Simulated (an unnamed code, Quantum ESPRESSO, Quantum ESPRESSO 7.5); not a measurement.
**2H-HfCl2, 1 layer: biaxial strain by an ASE script**

Aim: band edges, gap and stiffness of 2H-HfCl2, 1 layer under biaxial strain.

Method: plane-wave DFT, PBE, GBRV ultrasoft pseudopotentials (geometry by the unnamed code with PAW datasets; geometry under PBE), in Quantum ESPRESSO 7.5.

## 1. Set-up

The cell holds 3 atoms: 2 Cl and 1 Hf. Cell: a = 3.561 Å, b = 3.561 Å, c = 18.508 Å, α = 90.0°, β = 90.0°, γ = 120.0°. It derives from HfCl2. Vacuum lies along c.

This sheet is a model structure: its symmetry is held, and its stability is not tested here.

## 2. Geometry from the unnamed code

A relaxation in the unnamed code fixes the structure of this slab for the runs on it.

input.yaml reads:

```yaml
crystal:
  lattice:
    - [3.5607, 0.0, 0.0]
    - [-1.78035, 3.0836566553, 0.0]
    - [0.0, 0.0, 18.5084534599]
  atoms:
    - { symbol: Cl, position: [0.3333333333, 0.6666666667, 0.4052202425] }
    - { symbol: Hf, position: [0.0, 0.0, 0.5] }
    - { symbol: Cl, position: [0.3333333333, 0.6666666667, 0.5947797575] }
kpoints:
  mp_grid: { grid: [12, 12, 1] }
hamiltonian:
  xc: pbe
scf:
  occupations: { method: fermi_dirac, width: 0.05 }
  convergence: { dr2_threshold: 1.0e-08 }
efield:
  axis: 3
  dipole_correction: true
  ramp_position: 0.97
  ramp_width: 0.04
relax:
  f_tol: 0.01
  cell: { fix: [c, alpha, beta] }
output:
  write_potential: true
  write_density: true
  volumetric_format: npy
```

The run is started by

```sh
> dft run input.yaml --threads 2 --pin off --max-ram 4096MiB --backend cpu --events-out ev --progress --plain --runs-dir out
```

Numbers of over 12 decimals in the logs are rounded to 6 here.

The log of the run:

```text
Warning: relax.cell: scf.convergence.dr2_threshold = 1e-8 eV is looser than the 3e-10 eV advised for a relaxation that steers and ends on the stress (1e-10 eV for each atom of the cell: 3). What an SCF threshold leaves in a stress goes as its square root, and in the free energy as the threshold itself, and one threshold admits the most on a small cell: [figures from the program's tests cut] Set scf.convergence.dr2_threshold to 3e-10 eV or tighter. The threshold is an SCF's pass mark: one that does not reach it within its budget of iterations ends unconverged, or closes short of it on a stop that the run arms, and scf.convergence.dr2_threshold's page says what that costs each kind of run
Engine: dft, x86_64-unknown-linux-gnu
Pseudopotentials: kind: paw
Pseudopotential: Cl, paw, valence charge 7, recommended cutoff 420 eV (normal), Cl.paw
Pseudopotential: Hf, paw, valence charge 26, recommended cutoff 420 eV (normal), Hf.paw
Functional definition: PBE
  parameter kappa = 0.804
  parameter beta = 0.066725
  exchange = pbe_x(kappa = kappa, mu = beta*pi^2/3)
  correlation = pbe_c(beta = beta)
Crystal: 3 atoms, lattice volume = 203.222 Å³
Basis set: ecut = 420 eV, 3943 PW (Γ), exchange–correlation on 48×48×250 points (8 copies of the dense FFT grid, shifted against one another)
Bands: 24, of which v1, the nominal top of the filled ones, is band 20 counted from 1 (19 counted from 0)
Symmetry: 6 space group operations
k-points: 19 of 144 (time reversal used)
Non-local potential: Cl, projectors of the file, l = 0: 2, l = 1: 2, l = 2: 2
Non-local potential: Hf, projectors of the file, l = 0: 3, l = 1: 2, l = 2: 2, l = 3: 3
PAW form: soft (Blöchl's): semilocal exchange-correlation on the pseudo side does not see the compensation charge
PAW one-centre angular grid: Cl, 110 points (default); XC on 64 Gauss nodes
PAW one-centre angular grid: Hf, 590 points (default); XC on 64 Gauss nodes
Initial density: superposition of atomic densities (neutral atoms: chi_scale 0, normalization atom), corrected by the library's trained network
Initial wavefunctions: pseudopotential atomic-orbital guess
Functional: x = pbe(κ = 0.804, μ = 0.219515), c = pbe(β = 0.066725)
SCF iter   1: F=—  HF=-17884.581695 eV  |F-HF|=—  |Δ(HF+E_count)|=         —  Δρ=2.77e-3  dr2=2.20e-2  ethr=1.77e-3  p=0.001 e·Å  D=6.89e-4 V/Å  ΔV_dip=-0.01 eV  dr2_dipole=1.71e-6  V_vac-E_F(+/−)=3.77/3.79 eV  ⟨swp⟩=6.9  Hψ=2061  notcnv=0
efield: sawtooth ramp at fractional position 0.9700 (set: `efield.ramp_position`, or a place that a band, a saddle search or an elastic batch's reference lends), width 0.0400; the density the first Hamiltonian is built on has a dipole p = 0.001 e·Å; the dipole correction subtracts the counter field D = 6.89e-4 V/Å, which shifts the + side's vacuum level by -0.01 eV against the − side's; the planar-averaged density in the ramp window peaks in size at 7.0e-5 e/Å³
preconditioner: auto → Resta (q_TF=auto, 2.081 Å⁻¹)  ε∞=2.4  [insulator: Δε(μ)=1.106 eV  Ē_g=12.396 eV  σ=0.050 eV  W_gap=1.00  n_scr=30 (ndim 8)  ℏωp=14.7 eV  f_vac=0.652  D(μ)=0.00/eV (n_scr^D=0)  ε∞_Penn≈2.4  vacuum switching on, ρ_ref=1.1e-2 e/Å³]
SCF iter   2: F=—  HF=-17884.579632 eV  |F-HF|=—  |Δ(HF+E_count)|=   2.06e-3  Δρ=1.31e-3  dr2=3.87e-3  ethr=5.49e-5  p=0.000 e·Å  D=1.11e-4 V/Å  ΔV_dip=-0.00 eV  dr2_dipole=1.88e-7  V_vac-E_F(+/−)=3.59/3.59 eV  ⟨swp⟩=2.0  Hψ=988  notcnv=0
SCF iter   3: F=—  HF=-17884.580852 eV  |F-HF|=—  |Δ(HF+E_count)|=   1.22e-3  Δρ=4.88e-4  dr2=6.37e-4  ethr=9.67e-6  p=0.000 e·Å  D=1.77e-4 V/Å  ΔV_dip=-0.00 eV  dr2_dipole=3.85e-7  V_vac-E_F(+/−)=3.54/3.54 eV  ⟨swp⟩=3.0  Hψ=861  notcnv=0
SCF iter   4: F=—  HF=-17884.581038 eV  |F-HF|=—  |Δ(HF+E_count)|=   1.86e-4  Δρ=1.64e-4  dr2=4.25e-5  ethr=1.59e-6  p=-0.000 e·Å  D=-6.04e-5 V/Å  ΔV_dip=0.00 eV  dr2_dipole=8.23e-8  V_vac-E_F(+/−)=3.50/3.49 eV  ⟨swp⟩=2.0  Hψ=817  notcnv=0
SCF iter   5: F=—  HF=-17884.581011 eV  |F-HF|=—  |Δ(HF+E_count)|=   2.71e-5  Δρ=5.63e-5  dr2=6.04e-6  ethr=1.06e-7  p=0.000 e·Å  D=2.19e-5 V/Å  ΔV_dip=-0.00 eV  dr2_dipole=1.55e-8  V_vac-E_F(+/−)=3.49/3.49 eV  ⟨swp⟩=2.0  Hψ=834  notcnv=0
SCF iter   6: F=—  HF=-17884.580977 eV  |F-HF|=—  |Δ(HF+E_count)|=   3.38e-5  Δρ=1.20e-5  dr2=2.62e-7  ethr=1.51e-8  p=-0.000 e·Å  D=-5.43e-6 V/Å  ΔV_dip=0.00 eV  dr2_dipole=3.56e-10  V_vac-E_F(+/−)=3.49/3.49 eV  ⟨swp⟩=2.0  Hψ=826  notcnv=0
SCF iter   7: F=—  HF=-17884.580978 eV  |F-HF|=—  |Δ(HF+E_count)|=   7.68e-7  Δρ=3.26e-6  dr2=3.00e-8  ethr=6.56e-10  p=0.000 e·Å  D=9.74e-6 V/Å  ΔV_dip=-0.00 eV  dr2_dipole=2.24e-9  V_vac-E_F(+/−)=3.49/3.49 eV  ⟨swp⟩=2.2  Hψ=725  notcnv=0
SCF iter   8: F=—  HF=-17884.580978 eV  |F-HF|=—  |Δ(HF+E_count)|=   7.85e-8  Δρ=1.33e-6  dr2=1.31e-8  ethr=2.50e-11  p=-0.000 e·Å  D=-1.18e-5 V/Å  ΔV_dip=0.00 eV  dr2_dipole=3.51e-9  V_vac-E_F(+/−)=3.49/3.49 eV  ⟨swp⟩=9.6  Hψ=3264  notcnv=0
SCF iter   9: F=-17884.580978 eV  HF=-17884.580978 eV  |F-HF|=2.06e-9  |Δ(HF+E_count)|=   3.64e-9  Δρ=4.73e-7  dr2=3.64e-10  ethr=2.50e-11  p=0.000 e·Å  D=1.53e-6 V/Å  ΔV_dip=-0.00 eV  dr2_dipole=3.18e-11  V_vac-E_F(+/−)=3.49/3.49 eV  ⟨swp⟩=8.9  Hψ=2922  notcnv=0
SCF 1 converged in 9 iterations: F = -17884.580978 eV  dr2 = 3.64e-10
  greatest PAW one-centre occupation: 0.998 electrons in one spin orbital (limit 2), on the Hf atom at site 1 (counted from 0), in its partial waves of l = 3
relax step   1: F+E_penalty+E_count = -17884.58097821 eV  Δ(F+E_penalty+E_count) = +0.000e0 eV  max|allowed force component| = 7.211e-1 eV/Å  Δτ_max = 0.0000 Å  P = -3.058 GPa  Ω = 203.222 Å³  fix = [c, alpha, beta]  reactions: c -1.994 GPa  (9 SCF iters, accepted)
Crystal: 3 atoms, lattice volume = 183.753 Å³
Basis set: ecut = 420 eV, 3601 PW (Γ), exchange–correlation on 48×48×250 points (8 copies of the dense FFT grid, shifted against one another)
Initial density: handed on by an earlier stage of this run
Initial wavefunctions: those handed on with the density
iter 1 solved again at ethr=7.73e-4 eV; its pass at ethr=3.10e-3 eV (dr2=3.09e-1 eV) is discarded
SCF iter   1: F=—  HF=-17884.934144 eV  |F-HF|=—  |Δ(HF+E_count)|=         —  Δρ=6.28e-3  dr2=3.07e-1  ethr=7.73e-4  p=0.000 e·Å  D=8.57e-7 V/Å  ΔV_dip=-0.00 eV  dr2_dipole=2.19e-11  V_vac-E_F(+/−)=3.77/3.77 eV  ⟨swp⟩=1.3  Hψ=3036  notcnv=0
[...]
SCF iter  10: F=-17884.885388 eV  HF=-17884.885388 eV  |F-HF|=6.80e-10  |Δ(HF+E_count)|=   2.11e-9  Δρ=2.75e-7  dr2=2.95e-10  ethr=2.50e-11  p=-0.000 e·Å  D=-1.99e-6 V/Å  ΔV_dip=0.00 eV  dr2_dipole=8.88e-11  V_vac-E_F(+/−)=3.36/3.36 eV  ⟨swp⟩=9.0  Hψ=3195  notcnv=0
SCF 3 converged in 10 iterations: F = -17884.885388 eV  dr2 = 2.95e-10
relax step   3: F+E_penalty+E_count = -17884.88538849 eV  Δ(F+E_penalty+E_count) = -2.036e-2 eV  max|allowed force component| = 1.875e-1 eV/Å  Δτ_max = 0.1053 Å  P = +0.013 GPa  Ω = 176.448 Å³  energy of the carried Pulay correction = +7.796e-4 eV  fix = [c, alpha, beta]  reactions: c -0.602 GPa  (10 SCF iters, accepted)
[...]
relax step   4: F+E_penalty+E_count = -17884.89532074 eV  Δ(F+E_penalty+E_count) = -9.932e-3 eV  max|allowed force component| = 2.043e-2 eV/Å  Δτ_max = 0.0361 Å  P = -0.080 GPa  Ω = 180.104 Å³  energy of the carried Pulay correction = +6.667e-4 eV  fix = [c, alpha, beta]  reactions: c -0.063 GPa  (8 SCF iters, accepted)
[...]
relax step   5: F+E_penalty+E_count = -17884.89545807 eV  Δ(F+E_penalty+E_count) = -1.373e-4 eV  max|allowed force component| = 2.910e-3 eV/Å  Δτ_max = 0.0013 Å  P = +0.008 GPa  Ω = 179.704 Å³  energy of the carried Pulay correction = +6.789e-4 eV  fix = [c, alpha, beta]  reactions: c +0.009 GPa  (7 SCF iters, accepted)
Initial wavefunctions: pseudopotential atomic-orbital guess (no wavefunctions were taken with the density)
iter 1 solved again at ethr=3.06e-8 eV; its pass at ethr=3.10e-3 eV (dr2=1.22e-5 eV) is discarded
SCF iter   1: F=—  HF=-17884.894936 eV  |F-HF|=—  |Δ(HF+E_count)|=         —  Δρ=4.30e-5  dr2=3.87e-7  ethr=3.06e-8  p=0.000 e·Å  D=6.41e-6 V/Å  ΔV_dip=-0.00 eV  dr2_dipole=7.37e-10  V_vac-E_F(+/−)=3.26/3.26 eV  ⟨swp⟩=4.9  Hψ=3991  notcnv=0
efield: sawtooth ramp at fractional position 0.9700 (set: `efield.ramp_position`, or a place that a band, a saddle search or an elastic batch's reference lends), width 0.0400; the density the first Hamiltonian is built on has a dipole p = 0.000 e·Å; the dipole correction subtracts the counter field D = 6.41e-6 V/Å, which shifts the + side's vacuum level by -0.00 eV against the − side's; the planar-averaged density in the ramp window peaks in size at 1.4e-7 e/Å³
preconditioner: auto → none  [insulator: Δε(μ)=1.055 eV  Ē_g=12.792 eV  σ=0.050 eV  W_gap=1.00  n_scr=12 (ndim 8)  ℏωp=15.7 eV  f_vac=0.650  D(μ)=0.00/eV (n_scr^D=0)  ε∞_Penn≈2.5]
SCF iter   2: F=—  HF=-17884.894792 eV  |F-HF|=—  |Δ(HF+E_count)|=   1.44e-4  Δρ=3.42e-5  dr2=1.15e-6  ethr=9.68e-10  p=-0.000 e·Å  D=-1.29e-5 V/Å  ΔV_dip=0.00 eV  dr2_dipole=3.48e-9  V_vac-E_F(+/−)=3.26/3.26 eV  ⟨swp⟩=3.5  Hψ=1102  notcnv=0
SCF iter   3: F=—  HF=-17884.894792 eV  |F-HF|=—  |Δ(HF+E_count)|=   2.33e-7  Δρ=1.45e-5  dr2=2.32e-7  ethr=9.68e-10  p=0.000 e·Å  D=2.11e-5 V/Å  ΔV_dip=-0.00 eV  dr2_dipole=8.40e-9  V_vac-E_F(+/−)=3.26/3.26 eV  ⟨swp⟩=2.0  Hψ=836  notcnv=0
SCF iter   4: F=—  HF=-17884.894792 eV  |F-HF|=—  |Δ(HF+E_count)|=   9.27e-8  Δρ=8.21e-6  dr2=2.41e-7  ethr=5.79e-10  p=-0.000 e·Å  D=-4.01e-5 V/Å  ΔV_dip=0.00 eV  dr2_dipole=3.24e-8  V_vac-E_F(+/−)=3.26/3.26 eV  ⟨swp⟩=2.9  Hψ=851  notcnv=0
SCF iter   5: F=—  HF=-17884.894792 eV  |F-HF|=—  |Δ(HF+E_count)|=   2.40e-8  Δρ=3.79e-6  dr2=2.52e-8  ethr=5.79e-10  p=0.000 e·Å  D=1.64e-5 V/Å  ΔV_dip=-0.00 eV  dr2_dipole=5.07e-9  V_vac-E_F(+/−)=3.26/3.26 eV  ⟨swp⟩=2.0  Hψ=573  notcnv=0
SCF iter   6: F=-17884.894792 eV  HF=-17884.894792 eV  |F-HF|=2.38e-9  |Δ(HF+E_count)|=   1.87e-9  Δρ=2.22e-6  dr2=3.05e-9  ethr=2.50e-11  p=-0.000 e·Å  D=-3.54e-6 V/Å  ΔV_dip=0.00 eV  dr2_dipole=3.18e-10  V_vac-E_F(+/−)=3.26/3.26 eV  ⟨swp⟩=8.4  Hψ=3517  notcnv=0
SCF 6 converged in 6 iterations: F = -17884.894792 eV  dr2 = 3.05e-9
relax step   6: F+E_penalty+E_count = -17884.89479165 eV  Δ(F+E_penalty+E_count) = +6.664e-4 eV  max|allowed force component| = 3.108e-3 eV/Å  Δτ_max = 0.0000 Å  P = +0.008 GPa  Ω = 179.704 Å³  fix = [c, alpha, beta]  reactions: c +0.010 GPa  stress off target by 6.74e-3 GPa on what of the cell is left free  SCF on the basis re-selected at this cell (its energy is not comparable with the rows above)  (6 SCF iters)
basis re-selected at this cell: Δ(F+E_penalty+E_count) = +6.664e-4 eV, ΔP = -0.000 GPa vs the last step (what re-selecting the basis moved, of the pressure what is left beyond the Pulay correction that the steps carried, after the strain that the cell walked since its last selection, with what the two solves' SCF thresholds leave and, on support functions, any second-order correction that the steps lacked; it is no m [...]
WARN: The output density's exchange-correlation potential varies sharply where the density is thin. Do not read a vacuum level from v_tot or v_xc, or from such a field of the output density. On a cell that repeats whose density bears no net charge and no dipole along the vacuum's axis use v_es (v_loc + v_h of the components); under efield.dipole_correction with no amplitude use v_es + v_field, which holds any externa [...]
SCF converged after 6 iterations
Free energy (F): -17884.894792 eV
Harris-Foulkes:  -17884.894792 eV  (|F-HF|=2.38e-9)
Internal energy: -17884.894789 eV  (E = F + TS)
E sigma→0 (E₀):  -17884.894790 eV
Entropy (-TS):   -0.000003 eV (-0.001 meV/atom)
Fermi energy:    2.211623 eV
Dipole field:    D = 0.000022 V/Å  (p = 0.000022 e·Å, saw-weighted, corrected)
Work function:   Φ+ = 3.2611 eV   Φ− = 3.2615 eV
Levels:          The Fermi level and band energies are counted from a zero that moves with the ramp; work functions are not
--- Per-component energies (eV) ---
  E_band       = -569.317523
  E_kinetic    = 746.098732
  E_local      = -34862.941155  (includes V_loc(G=0)·N_el)
  E_nonlocal   = -1187.972859
  E_hartree    = 16905.974192
  E_xc         = -513.997746
  E_vxc        = -510.229580  (∫ρ·V_xc dr)
  E_paw        = -8244.339577  (= ΣΔE_a)
  E_vpaw       = 1433.781684  (= ΣTr[D̂ρ^β])
  E_aug_tail   = 0.000177  (compensation charges beyond the density's cutoff)
  E_efield     = 0.000000  (sawtooth field / dipole correction)
  E_vefield    = -0.000161  (∫n·V_field dr)
  E_ewald      = 9272.283448
  E_smearing   = -0.000003  (= −TS)
  E_closure    = -0.000000  (closes the sum)
  Σ components = -17884.894792   (vs F -17884.894792, Δ=0.00e0)
--- Forces (eV/Å), atoms counted from 1 ---
  atom   1  Cl     0.00000000    -0.00000000    -0.00311071
  atom   2  Hf    -0.00000000     0.00000000     0.00000141
  atom   3  Cl     0.00000000    -0.00000000     0.00310067
  max |Σ_I F_I| component: 8.63e-6 eV/Å
--- Stress (GPa, compression-positive) ---
        0.006742       0.000000      -0.000000
        0.000000       0.006742      -0.000000
       -0.000000      -0.000000       0.009610
  P = ⅓ Tr σ = 0.0077 GPa (0.077 kbar)
--- Band table (eV; the first three rows and the last of 19) ---
  k-point 0: bands = [... 16 lower, -2.9430, -2.6902, -2.6902, 0.9307, 3.0938, 3.0938, 3.5265, 4.0960]
  k-point 1: bands = [... 16 lower, -2.9445, -2.8673, -2.7764, 0.9539, 2.9547, 3.1961, 3.8885, 3.9987]
  k-point 2: bands = [... 16 lower, -3.2680, -2.9968, -2.9551, 0.9364, 2.8191, 3.5187, 3.9359, 4.4744]
  k-point 18: bands = [... 16 lower, -4.5677, -4.3280, -3.8320, 1.7441, 4.1655, 4.2958, 4.7438, 5.9780]
--- Relaxed structure (5 steps of the walk, 5 accepted, 1 SCFs on fresh bases) ---
  F+E_penalty+E_count = -17884.89479165 eV   max|allowed force component| = 3.108e-3 eV/Å   (the final SCF, on the basis selected at the relaxed cell)
  cell:  # Å, volume = 179.7035 Å³
    - [3.348327, 0.0, 0]
    - [-1.674164, 2.899736, 0]
    - [0, 0, 18.5084534599]
  atoms:
    - { symbol: Cl, position: [0.333333, 0.666667, 0.406457] }
    - { symbol: Hf, position: [0, -2.878355989888597e-17, 0.500000] }
    - { symbol: Cl, position: [0.333333, 0.666667, 0.593543] }
```

Wall time 17 s (2 threads of Intel Xeon Platinum 8488C (Sapphire Rapids), shared host); peak memory 0.51 GiB.

The steps of the relaxation:

```csv
step,energy less that of the first step (eV),largest force component (eV/Å),pressure (GPa),volume (Å³)
1,0.0000,0.7211,-3.06,203.22
2,-0.2841,0.4397,0.39,183.75
3,-0.3044,0.1875,0.01,176.45
4,-0.3143,0.0204,-0.08,180.10
5,-0.3145,0.0029,0.01,179.70
6*,-0.3138,0.0031,0.01,179.70
```

Relaxation steps marked * repeat the geometry before them on a plane-wave basis chosen anew for their cell, so energy and pressure can jump there.

```csv
cell as run,before,after,change
a (Å),3.561,3.348,-6.0 %
b (Å),3.561,3.348,-6.0 %
```

The atoms that moved most (Å, along periodic axes as changes of fractional coordinates times the final cell, across vacuum about the mean position):

```csv
atom,dx,dy,dz,length
Cl3,0.000,0.000,-0.023,0.023
Cl1,0.000,0.000,0.023,0.023
```

Final coordinates:

```xyz
3
Lattice="3.3483 0.0000 0.0000 -1.6742 2.8997 0.0000 0.0000 0.0000 18.5085" Properties=species:S:1:pos:R:3
Cl    0.0000    1.9332    7.5229
Hf    0.0000    0.0000    9.2542
Cl    0.0000    1.9332   10.9856
```

Read from the output:

- free energy: -17884.8948 eV
- Fermi energy: 2.212 eV
- gap by band count: 1.055 eV
- symmetry operations: 6
- dipole along the normal: 2.16e-5 e·Å
- vacuum level at the upper face over a Fermi level inside the gap: 3.261 eV
- vacuum level at the lower face over a Fermi level inside the gap: 3.261 eV

[end of part 1 of 2]

[Logs are printed without paths, hosts, clocks, repeated set-up lines and the standing remarks that a program may print on its own settings, such as how far it seeks lower states.]

[Hosts, paths, dates, database ids (printed as entryN), source tags and the programs' standing remarks are cut or masked in the printed files.]

[Maps of the electrostatic potential energy from the unnamed code leave out the sawtooth potential of an applied field or a dipole correction, so their vacuum need not be flat; planar profiles and work functions include it.]
